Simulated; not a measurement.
**Quasiparticle gap of WSeTe/WSeTe (multilayer of trigonal-prismatic sheets)**

How far does one-shot GW move the PBEsol gap of WSeTe/WSeTe (multilayer of trigonal-prismatic sheets)?

Method: PBEsol, then G0W0 on it, plane waves, PAW.

**1. The structure**

The cell holds 6 atoms: 2 W, 2 Se and 2 Te. Its edges and angles: a = 3.435 Å, b = 3.435 Å, c = 47.500 Å, α = 90.0°, β = 90.0°, γ = 120.0°. Regions: layer 1 (WSeTe), 3 atoms (1 W, 1 Se and 1 Te); layer 2 (WSeTe), 3 atoms (1 W, 1 Se and 1 Te). Vacuum lies along c.

The start is a generated structure, not a measured one. At the settings of the band run the largest force is still 0.12 eV/Å. Spin-orbit coupling is left out unless a step names it. The Coulomb interaction is cut off across the vacuum.

The logs state that the PAW files were generated under PBE.

**2. Relaxing the structure**

The structure is relaxed first.

This step: DFT, PBEsol-D3(BJ), plane waves, PAW; PAW set soft_1.

Contents of input.yaml:

```yaml
crystal:
  lattice:
    - [3.435, 0.0, 0.0]
    - [-1.7175, 2.974797262, 0.0]
    - [0.0, 0.0, 47.5]
  atoms:
    - { symbol: W, position: [0.3333333333, 0.6666666667, 0.4296842105] }
    - { symbol: Se, position: [0.6666666667, 0.3333333333, 0.4663157894] }
    - { symbol: Te, position: [0.6666666667, 0.3333333333, 0.3930526316] }
    - { symbol: W, position: [0.6666666667, 0.3333333333, 0.5703157895] }
    - { symbol: Se, position: [0.3333333333, 0.6666666667, 0.6069473684] }
    - { symbol: Te, position: [0.3333333333, 0.6666666667, 0.5336842106] }
  periodic: [true, true, false]
kpoints:
  mp_grid: { grid: [9, 9, 1] }
hamiltonian:
  xc: pbesol
  dispersion: d3bj
  pseudopotentials: { kind: paw, paw: { folder: soft_1 }, xc_functional: pbe }
scf:
  occupations: { method: fermi_dirac, width: 0.02 }
relax:
  f_tol: 0.01
  max_steps: 100
  cell: {}
```

The run is started by

```bash
$ dft run input.yaml --threads 4 --pin off --max-ram 17510MiB --backend cpu --events-out ev --progress --plain --runs-dir out
```

Numbers of over 12 decimals in the logs are rounded to 6 here.

The log of the run:

```text
Engine: dft, aarch64-unknown-linux-gnu
Pseudopotentials: kind: paw
Pseudopotential: W, paw, valence charge 14, recommended cutoff 420 eV (normal), soft_1/W.paw
Pseudopotential: Se, paw, valence charge 16, recommended cutoff 420 eV (normal), soft_1/Se.paw
Pseudopotential: Te, paw, valence charge 16, recommended cutoff 420 eV (normal), soft_1/Te.paw
Functional definition: PBEsol
  exchange = pbesol_x
  correlation = pbesol_c
Crystal: 6 atoms, lattice volume = 485.375 Å³
Basis set: ecut = 420 eV, 9447 PW (Γ), exchange–correlation on 48×48×640 points (8 copies of the dense FFT grid, shifted against one another)
Bands: 56, of which v1, the nominal top of the filled ones, is band 46 counted from 1 (45 counted from 0)
Symmetry: 6 space group operations
Space group: P3m1 (ITA 156), of the structure as read, at distance tolerance 7.9e-5 Å
k-points: 12 of 81 (time reversal used)
Non-local potential: W, projectors of the file, l = 0: 3, l = 1: 2, l = 2: 2, l = 3: 1
Non-local potential: Se, projectors of the file, l = 0: 2, l = 1: 2, l = 2: 3, l = 3: 1
Non-local potential: Te, projectors of the file, l = 0: 2, l = 1: 2, l = 2: 2, l = 3: 1
PAW form: soft (Blöchl's): semilocal exchange-correlation on the pseudo side does not see the compensation charge
PAW frozen core: W, regenerated for the run's functional, and the local potential with it (the file was generated under x = pbe(κ = 0.804, μ = 0.219515), c = pbe(β = 0.066725))
PAW frozen core: Se, regenerated for the run's functional, and the local potential with it (the file was generated under x = pbe(κ = 0.804, μ = 0.219515), c = pbe(β = 0.066725))
PAW frozen core: Te, regenerated for the run's functional, and the local potential with it (the file was generated under x = pbe(κ = 0.804, μ = 0.219515), c = pbe(β = 0.066725))
PAW one-centre angular grid: W, 590 points (default); XC on 64 Gauss nodes
PAW one-centre angular grid: Se, 590 points (default); XC on 64 Gauss nodes
PAW one-centre angular grid: Te, 590 points (default); XC on 64 Gauss nodes
Initial density: superposition of atomic densities (neutral atoms: chi_scale 0, normalization atom)
Initial wavefunctions: pseudopotential atomic-orbital guess
Functional: x = pbesol(κ = 0.804, μ = 0.123457), c = pbesol(β = 0.046)
SCF iter   1: F=—  HF=-45171.245188 eV  |F-HF|=—  |Δ(HF+E_count)|=         —  Δρ=1.64e-2  dr2=3.16e0  ethr=3.10e-3  ⟨swp⟩=17.2  Hψ=4297  notcnv=0
preconditioner: auto → Resta (q_TF=auto, 2.068 Å⁻¹)  ε∞=2.5  [insulator: Δε(μ)=0.937 eV  Ē_g=8.278 eV  σ=0.020 eV  W_gap=1.00  n_scr=30 (ndim 8)  ℏωp=10.1 eV  f_vac=0.704  D(μ)=0.00/eV (n_scr^D=0)  ε∞_Penn≈2.5  vacuum switching on, ρ_ref=5.0e-3 e/Å³]
SCF iter   2: F=—  HF=-45170.758228 eV  |F-HF|=—  |Δ(HF+E_count)|=   4.87e-1  Δρ=1.06e-2  dr2=1.72e0  ethr=3.10e-3  ⟨swp⟩=4.1  Hψ=1271  notcnv=0  defer=29
SCF iter   3: F=—  HF=-45170.667686 eV  |F-HF|=—  |Δ(HF+E_count)|=   9.05e-2  Δρ=6.05e-3  dr2=1.38e0  ethr=1.87e-3  ⟨swp⟩=4.4  Hψ=1327  notcnv=0  defer=39
SCF iter   4: F=—  HF=-45170.560432 eV  |F-HF|=—  |Δ(HF+E_count)|=   1.07e-1  Δρ=3.03e-3  dr2=2.39e-1  ethr=1.51e-3  ⟨swp⟩=3.9  Hψ=1255  notcnv=0  defer=38
SCF iter   5: F=—  HF=-45170.539513 eV  |F-HF|=—  |Δ(HF+E_count)|=   2.09e-2  Δρ=1.40e-3  dr2=7.68e-3  ethr=2.59e-4  ⟨swp⟩=3.3  Hψ=1050  notcnv=0  defer=38
SCF iter   6: F=—  HF=-45170.539091 eV  |F-HF|=—  |Δ(HF+E_count)|=   4.22e-4  Δρ=3.00e-4  dr2=5.09e-4  ethr=8.34e-6  ⟨swp⟩=3.6  Hψ=1502  notcnv=0  defer=40
SCF iter   7: F=—  HF=-45170.539298 eV  |F-HF|=—  |Δ(HF+E_count)|=   2.07e-4  Δρ=1.78e-4  dr2=7.67e-4  ethr=5.53e-7  ⟨swp⟩=3.5  Hψ=1400  notcnv=0  defer=40
SCF iter   8: F=—  HF=-45170.539288 eV  |F-HF|=—  |Δ(HF+E_count)|=   9.97e-6  Δρ=8.28e-5  dr2=2.26e-4  ethr=5.53e-7  ⟨swp⟩=2.9  Hψ=952  notcnv=0  defer=40
SCF iter   9: F=—  HF=-45170.539293 eV  |F-HF|=—  |Δ(HF+E_count)|=   4.64e-6  Δρ=5.47e-5  dr2=5.90e-5  ethr=2.45e-7  ⟨swp⟩=2.8  Hψ=927  notcnv=0  defer=40
SCF iter  10: F=—  HF=-45170.539210 eV  |F-HF|=—  |Δ(HF+E_count)|=   8.32e-5  Δρ=1.73e-5  dr2=3.19e-6  ethr=6.42e-8  ⟨swp⟩=3.0  Hψ=941  notcnv=0  defer=40
SCF iter  11: F=—  HF=-45170.539211 eV  |F-HF|=—  |Δ(HF+E_count)|=   1.47e-6  Δρ=7.43e-6  dr2=5.63e-7  ethr=3.47e-9  ⟨swp⟩=3.8  Hψ=1122  notcnv=0  defer=40
SCF iter  12: F=—  HF=-45170.539212 eV  |F-HF|=—  |Δ(HF+E_count)|=   5.13e-7  Δρ=2.79e-6  dr2=1.98e-7  ethr=6.12e-10  ⟨swp⟩=3.4  Hψ=1095  notcnv=0  defer=40
SCF iter  13: F=—  HF=-45170.539212 eV  |F-HF|=—  |Δ(HF+E_count)|=   4.46e-8  Δρ=1.90e-6  dr2=2.03e-7  ethr=1.09e-10  ⟨swp⟩=7.2  Hψ=2680  notcnv=0
SCF iter  14: F=-45170.539212 eV  HF=-45170.539212 eV  |F-HF|=1.69e-8  |Δ(HF+E_count)|=   3.77e-9  Δρ=1.20e-6  dr2=3.57e-8  ethr=1.09e-10  ⟨swp⟩=3.9  Hψ=2227  notcnv=0
SCF 1 converged in 14 iterations: F = -45170.539212 eV  dr2 = 3.57e-8
  greatest PAW one-centre occupation: 1.000 electrons in one spin orbital (limit 2), on the Se atom at site 1 (counted from 0), in its partial waves of l = 2
relax step   1: F+E_penalty+E_count = -45170.53921157 eV  Δ(F+E_penalty+E_count) = +0.000e0 eV  max|allowed force component| = 3.095e0 eV/Å  Δτ_max = 0.0000 Å  P = -6.985 N/m  Ω = 485.375 Å³  fix = [c, alpha, beta]  reactions: c +0.000 N/m  (14 SCF iters, dr2 threshold 1.00e-7 eV, accepted)
[... from here on, the SCF cycles and remarks between the steps are left out ...]
relax step   2: F+E_penalty+E_count = -45170.49219928 eV  Δ(F+E_penalty+E_count) = +4.701e-2 eV  max|allowed force component| = 3.777e0 eV/Å  Δτ_max = 0.1947 Å  P = -2.204 N/m  Ω = 472.522 Å³  energy of the carried Pulay correction = +9.130e-4 eV  fix = [c, alpha, beta]  (13 SCF iters, dr2 threshold 6.00e-7 eV, rejected (line search))
relax step   3: F+E_penalty+E_count = -45171.02540790 eV  Δ(F+E_penalty+E_count) = -4.862e-1 eV  max|allowed force component| = 5.096e-1 eV/Å  Δτ_max = 0.0956 Å  P = -5.408 N/m  Ω = 471.699 Å³  energy of the carried Pulay correction = +9.723e-4 eV  fix = [c, alpha, beta]  reactions: c -0.000 N/m  (17 SCF iters, accepted)
relax step   4: F+E_penalty+E_count = -45171.06850629 eV  Δ(F+E_penalty+E_count) = -4.310e-2 eV  max|allowed force component| = 1.738e-1 eV/Å  Δτ_max = 0.0533 Å  P = -3.034 N/m  Ω = 467.888 Å³  energy of the carried Pulay correction = +1.248e-3 eV  fix = [c, alpha, beta]  reactions: c -0.000 N/m  (8 SCF iters, dr2 threshold 6.00e-7 eV, accepted)
relax step   5: F+E_penalty+E_count = -45171.06975983 eV  Δ(F+E_penalty+E_count) = -1.254e-3 eV  max|allowed force component| = 4.254e-1 eV/Å  Δτ_max = 0.1454 Å  P = +1.221 N/m  Ω = 452.451 Å³  energy of the carried Pulay correction = +2.389e-3 eV  fix = [c, alpha, beta]  reactions: c +0.000 N/m  (10 SCF iters, dr2 threshold 6.00e-7 eV, accepted)
relax step   6: F+E_penalty+E_count = -45171.09579812 eV  Δ(F+E_penalty+E_count) = -2.604e-2 eV  max|allowed force component| = 1.073e-2 eV/Å  Δτ_max = 0.0738 Å  P = +0.188 N/m  Ω = 457.849 Å³  energy of the carried Pulay correction = +1.986e-3 eV  fix = [c, alpha, beta]  reactions: c +0.000 N/m  (10 SCF iters, dr2 threshold 6.00e-7 eV, accepted)
relax step   7: F+E_penalty+E_count = -45171.09592349 eV  Δ(F+E_penalty+E_count) = -1.254e-4 eV  max|allowed force component| = 1.078e-3 eV/Å  Δτ_max = 0.0061 Å  P = +0.006 N/m  Ω = 458.396 Å³  energy of the carried Pulay correction = +1.945e-3 eV  fix = [c, alpha, beta]  reactions: c +0.000 N/m  (8 SCF iters, dr2 threshold 2.17e-8 eV, accepted)
relax step   8: F+E_penalty+E_count = -45171.09401739 eV  Δ(F+E_penalty+E_count) = +1.906e-3 eV  max|allowed force component| = 1.408e-3 eV/Å  Δτ_max = 0.0000 Å  P = +0.002 N/m  Ω = 458.396 Å³  fix = [c, alpha, beta]  reactions: c +0.000 N/m  stress off target by 1.90e-3 N/m on what of the cell is left free  SCF on the basis re-selected at this cell (its energy is not comparable with the rows above)  (9 SCF iters)
basis re-selected at this cell: Δ(F+E_penalty+E_count) = +1.906e-3 eV, ΔP = -0.004 N/m vs the last step (what re-selecting the basis moved, of the pressure what is left beyond the Pulay correction that the steps carried, after the strain that the cell walked since its last selection, with what the two solves' SCF thresholds leave and, on support functions, any second-order correction that the steps lacked; it is no m [...]
SCF converged after 9 iterations
Free energy (F): -45171.094017 eV
Harris-Foulkes:  -45171.094017 eV  (|F-HF|=3.49e-10)
Internal energy: -45171.094017 eV  (E = F + TS)
E sigma→0 (E₀):  -45171.094017 eV
Fermi energy:    -4.222402 eV
--- Per-component energies (eV) ---
  E_band       = -3067.071990
  E_kinetic    = 1419.220921
  E_local      = -624954.735012  (includes V_loc(G=0)·N_el)
  E_nonlocal   = -611.531859
  E_hartree    = 311717.128539
  E_xc         = -947.248991
  E_vxc        = -851.171616  (∫ρ·V_xc dr)
  E_paw        = -30264.454674  (= ΣΔE_a)
  E_vpaw       = -1503.110665  (= ΣTr[D̂ρ^β])
  E_aug_tail   = -0.000271  (compensation charges beyond the density's cutoff)
  E_ewald      = 298469.861639
  E_disp       = -2.544551  (pairwise vdW)
  E_core_change = 3.210242  (= ΣΔE_core)
  E_smearing   = -0.000000  (= −TS)
  E_closure    = -0.000000  (closes the sum)
  Σ components = -45171.094017   (vs F -45171.094017, Δ=0.00e0)
--- Forces (eV/Å), atoms counted from 1 ---
  atom   1  W      0.00000000     0.00000000    -0.00038522
  atom   2  Se     0.00000000    -0.00000000    -0.00037234
  atom   3  Te     0.00000000    -0.00000000    -0.00129528
  atom   4  W      0.00000000    -0.00000000     0.00010815
  atom   5  Se     0.00000000     0.00000000     0.00140835
  atom   6  Te     0.00000000     0.00000000     0.00053786
  max |Σ_I F_I| component: 1.51e-6 eV/Å
--- 2D stress c σ (N/m, compression-positive) ---
        0.001903       0.000000       0.000000
        0.000000       0.001903      -0.000000
        0.000000      -0.000000       0.000000
  P = ½ c Tr σ = 0.0019 N/m
--- Relaxed structure (7 steps of the walk, 6 accepted, 1 SCFs on fresh bases) ---
  F+E_penalty+E_count = -45171.09401739 eV   max|allowed force component| = 1.408e-3 eV/Å   (the final SCF, on the basis selected at the relaxed cell)
  cell:  # Å, volume = 458.3959 Å³
    - [3.338169, 0.0, 0]
    - [-1.669084, 2.890939, 0]
    - [0, 0, 47.5]
  atoms:
    - { symbol: W, position: [0.333333, 0.666667, 0.433829] }
    - { symbol: Se, position: [0.666667, 0.333333, 0.468168] }
    - { symbol: Te, position: [0.666667, 0.333333, 0.394286] }
    - { symbol: W, position: [0.666667, 0.333333, 0.569676] }
    - { symbol: Se, position: [0.333333, 0.666667, 0.603984] }
    - { symbol: Te, position: [0.333333, 0.666667, 0.530057] }
```

Elapsed: 81 s, on 4 threads of Arm Neoverse V1, shared host; peak memory 1.1 GiB; 5.1 min of CPU time.

The steps of the relaxation:

```csv
step,energy less that of the first step (eV),largest force component (eV/Å),volume (Å³)
1,0.0000,3.0953,485.38
2,0.0470,3.7767,472.52
3,-0.4862,0.5096,471.70
4,-0.5293,0.1738,467.89
5,-0.5305,0.4254,452.45
6,-0.5566,0.0107,457.85
7,-0.5567,0.0011,458.40
8*,-0.5548,0.0014,458.40
```

Relaxation steps marked * repeat the geometry before them on a plane-wave basis chosen anew for their cell, so energy and pressure can jump there. Relaxation step 2 was tried and not accepted.

The run keeps the 6 symmetry operations that it works with, so distortions that break them were not tested.

```csv
cell as run,before,after,change
a (Å),3.435,3.338,-2.8 %
b (Å),3.435,3.338,-2.8 %
```

The atoms that moved most (Å, along periodic axes as changes of fractional coordinates times the final cell, across vacuum about the mean position):

| atom | dx | dy | dz | length |
| --- | --- | --- | --- | --- |
| W1 | 0.000 | 0.000 | 0.197 | 0.197 |
| Te6 | 0.000 | 0.000 | -0.172 | 0.172 |
| Se5 | 0.000 | 0.000 | -0.141 | 0.141 |
| Se2 | 0.000 | 0.000 | 0.088 | 0.088 |
| Te3 | 0.000 | 0.000 | 0.059 | 0.059 |
| W4 | 0.000 | 0.000 | -0.030 | 0.030 |

Final coordinates:

```cif
data_structure
_symmetry_space_group_name_H-M 'P 1'
_symmetry_Int_Tables_number 1
_cell_length_a 3.3382
_cell_length_b 3.3382
_cell_length_c 47.5000
_cell_angle_alpha 90.000
_cell_angle_beta 90.000
_cell_angle_gamma 120.000
_cell_volume 458.40
loop_
_atom_site_label
_atom_site_type_symbol
_atom_site_fract_x
_atom_site_fract_y
_atom_site_fract_z
_atom_site_occupancy
W1 W 0.33333 0.66667 0.43383 1
Se2 Se 0.66667 0.33333 0.46817 1
Te3 Te 0.66667 0.33333 0.39429 1
W4 W 0.66667 0.33333 0.56968 1
Se5 Se 0.33333 0.66667 0.60398 1
Te6 Te 0.33333 0.66667 0.53006 1
```

**3. Bands along the symmetry lines**

Levels along a band path and on the mesh show where this functional puts the band edges.

This step: DFT, PBEsol, plane waves, PAW; PAW set soft_1.

The cell differs from the one that the last finished run ended in (c 47.500 → 43.100 Å).

Contents of input.yaml:

```yaml
crystal:
  lattice:
    - [3.3381685481, 0.0, 0.0]
    - [-1.6690842741, 2.8909387648, 0.0]
    - [0.0, 0.0, 43.1]
  atoms:
    - { symbol: W, position: [0.3333333333, 0.6666666667, 0.4280270667] }
    - { symbol: Se, position: [0.6666666667, 0.3333333333, 0.4658716823] }
    - { symbol: Te, position: [0.6666666667, 0.3333333333, 0.3844473723] }
    - { symbol: W, position: [0.6666666667, 0.3333333333, 0.5777427497] }
    - { symbol: Se, position: [0.3333333333, 0.6666666667, 0.6155526277] }
    - { symbol: Te, position: [0.3333333333, 0.6666666667, 0.5340792622] }
  periodic: [true, true, false]
kpoints:
  mp_grid: { grid: [6, 6, 1] }
  band_path:
    path:
      - [0, 0, 0]
      - [0.5, 0, 0]
      - [0.3333333333333, 0.3333333333333, 0]
      - [0, 0, 0]
    npoints: 10
hamiltonian:
  xc: pbesol
  pseudopotentials: { kind: paw, paw: { folder: soft_1 }, xc_functional: pbe }
scf:
  occupations: { method: fermi_dirac, width: 0.02 }
  n_extra_bands: 6
output:
  eigenvalues: true
  forces: true
  stress: true
  write_density: true
  write_potential: true
  elf: true
  volumetric_format: npy
```

The log of the run:

```text
[...]
Crystal: 6 atoms, lattice volume = 415.934 Å³
Basis set: ecut = 420 eV, 8245 PW (Γ), exchange–correlation on 48×48×600 points (8 copies of the dense FFT grid, shifted against one another)
Bands: 52, of which v1, the nominal top of the filled ones, is band 46 counted from 1 (45 counted from 0)
Symmetry: 6 space group operations
[...]
k-points: 7 of 36 (time reversal used)
[...]
SCF iter   1: F=—  HF=-45169.463557 eV  |F-HF|=—  |Δ(HF+E_count)|=         —  Δρ=1.81e-2  dr2=5.39e0  ethr=3.10e-3  ⟨swp⟩=13.3  Hψ=2155  notcnv=0
[...]
SCF iter  15: F=-45168.546839 eV  HF=-45168.546839 eV  |F-HF|=2.67e-8  |Δ(HF+E_count)|=   1.60e-8  Δρ=2.35e-6  dr2=5.59e-8  ethr=1.09e-10  ⟨swp⟩=27.6  Hψ=4225  notcnv=0
SCF 1 converged in 15 iterations: F = -45168.546839 eV  dr2 = 5.59e-8
[...]
NSCF: frozen V_eff on 31 k-points
WARN: The output density's exchange-correlation potential varies sharply where the density is thin. Do not read a vacuum level from v_tot or v_xc, or from such a field of the output density. On a cell that repeats whose density bears no net charge and no dipole along the vacuum's axis use v_es (v_loc + v_h of the components); under efield.dipole_correction with no amplitude use v_es + v_field, which holds any externa [...]
SCF converged after 15 iterations
Free energy (F): -45168.546839 eV
[...]
Internal energy: -45168.546839 eV  (E = F + TS)
E sigma→0 (E₀):  -45168.546839 eV
Fermi energy:    -4.241965 eV
[...]
--- Forces (eV/Å), atoms counted from 1 ---
  atom   1  W      0.00000000     0.00000000    -0.08874885
  atom   2  Se    -0.00000000     0.00000000    -0.03354498
  atom   3  Te    -0.00000000     0.00000000    -0.12060320
  atom   4  W      0.00000000     0.00000000     0.10135500
  atom   5  Se     0.00000000     0.00000000     0.08900874
  atom   6  Te     0.00000000    -0.00000000     0.05255414
  max |Σ_I F_I| component: 2.09e-5 eV/Å
--- 2D stress c σ (N/m, compression-positive) ---
        4.359870      -0.000000       0.000000
       -0.000000       4.359870       0.000000
        0.000000       0.000000       0.000000
  P = ½ c Tr σ = 4.3599 N/m
--- Band table (eV; the first three rows and the last of 7) ---
  k-point 0: bands = [... 42 lower, -5.3869, -5.3869, -5.2930, -4.6617, -2.2156 (-2.2156°), -2.2156 (-2.2156°), -1.5846 (-1.5846°), -1.5846 (-1.5846°), ... 2 higher]
  k-point 1: bands = [... 42 lower, -6.0360, -5.7326, -5.3888, -5.1546, -2.9163, -2.5114, -2.3632, -2.2453, ... 2 higher]
  k-point 2: bands = [... 42 lower, -6.2610, -5.8972, -5.8409, -5.3393, -3.4136, -2.8903, -2.7938, -2.3208, ... 2 higher]
  k-point 6: bands = [... 42 lower, -7.3034, -6.7834, -5.2753, -4.7408, -3.5797, -3.0909, -3.0398, -2.1600, ... 2 higher]
  ° read free of the cell's end (the report's vacuum.weakly_bound_levels)
```

It took 18 s on 4 threads; peak memory 1.1 GiB.

This step gave:

```
filled bands                    : 46
gap                             : 0.8185 eV
valence top at                  : Γ
conduction bottom at            : k = (0.200, 0.200, 0.000)
least direct gap                : 1.161 eV
cell height                     : 43.1 Å
thickness between outer atoms   : 9.961 Å
ionisation potential (top face) : 5.264 eV
electron affinity (top face)    : 4.446 eV
```

Over mesh and path the gap is 0.819 eV, from k = Γ to k = (0.200, 0.200, 0.000). The least direct gap found is 1.161 eV, at k = (0.333, 0.333, 0.000). On the 6×6×1 mesh alone the same run gives 0.875 eV, so that mesh misses an edge of PBEsol: 0.875 − 0.819 = +0.056 eV. The program's warnings for this run: xc potential rough in thin density.

Electronic bands along the path, in eV, zero at the top of the highest nominally filled band:

```
  point  band 43  band 44  band 45  band 46  band 47  band 48  band 49  band 50
      Γ    -0.73    -0.73    -0.63     0.00     2.45     2.45     3.08     3.08
halfway    -1.51    -1.31    -0.97    -0.89     1.21     1.81     1.96     2.53
      M    -1.59    -1.00    -1.00    -0.40     1.74     1.85     2.39     2.48
halfway    -2.51    -2.05    -0.86    -0.28     1.53     2.01     2.14     2.40
      K    -2.64    -2.12    -0.61    -0.08     1.08     1.57     1.62     2.50
halfway    -1.79    -1.31    -1.05    -0.48     0.87     1.47     1.82     2.23
      Γ    -0.73    -0.73    -0.63     0.00     2.45     2.45     3.08     3.08
```

ELF in the ca plane at fractional y = 0.333, with atoms of Se and Te and W within 0.2 Å of it. It is the smooth field of the valence electrons, not physical close to the nuclei.

Values, 5 rows by 16 columns, each cell a mean:
```
0.00 0.00 0.05 0.48 0.69 0.32 0.46 0.28 0.66 0.74 0.28 0.33 0.41 0.47 0.39 0.41
0.00 0.00 0.11 0.66 0.63 0.06 0.35 0.31 0.44 0.58 0.40 0.11 0.27 0.48 0.49 0.19
0.00 0.00 0.05 0.49 0.69 0.31 0.46 0.29 0.65 0.73 0.29 0.32 0.41 0.48 0.41 0.40
0.00 0.00 0.01 0.09 0.34 0.43 0.32 0.25 0.37 0.34 0.23 0.55 0.51 0.32 0.42 0.67
0.00 0.00 0.00 0.07 0.31 0.42 0.30 0.24 0.35 0.31 0.23 0.57 0.51 0.33 0.43 0.68
```
Columns run along c (16.0 Å, from fractional 0.26 to 0.63 of the cell), rows up along a (3.3 Å). Atoms in or near the plane, at fractional coordinates: Se at (0.47, 0.67), Te at (0.38, 0.67), W at (0.58, 0.67).

Valence density in the ca plane at fractional y = 0.333, with atoms of Se and Te and W within 0.2 Å of it. It is the smooth field of the valence electrons, not physical close to the nuclei.

Values in e/Å³, 5 rows by 16 columns, each cell a mean:
```
 0  0  0  0  0  0  1  3  0  0  2  1  0  0  0  2
 0  0  0  0  0  0  2 11  1  0 18  5  0  0  1  5
 0  0  0  0  0  0  1  3  0  0  2  1  0  0  0  3
 0  0  0  0  0  0  0  0  0  0  0  0  0  0  0  0
 0  0  0  0  0  0  0  0  0  0  0  0  0  0  0  0
```
Columns run along c (16.0 Å, from fractional 0.22 to 0.59 of the cell), rows up along a (3.3 Å). Atoms in or near the plane, at fractional coordinates: Se at (0.47, 0.67), Te at (0.38, 0.67), W at (0.58, 0.67).

(Continued in part 2 of 2.)

[Paths, hosts, dates, memory and timing lines, banners, echoed tables and standing remarks are left out of the program output.]

[Logs are printed without paths, hosts, clocks, repeated set-up lines and the standing remarks that a program may print on its own settings, such as how far it seeks lower states.]

[Runs of the session that timed out or met a known fault of the program may be left out.]

[Cells called generated may have been cut or substituted from an entry of the Crystallography Open Database or the Materials Project.]

[Hosts, paths, dates, database ids (printed as entryN), source tags and the programs' standing remarks are cut or masked in the printed files.]
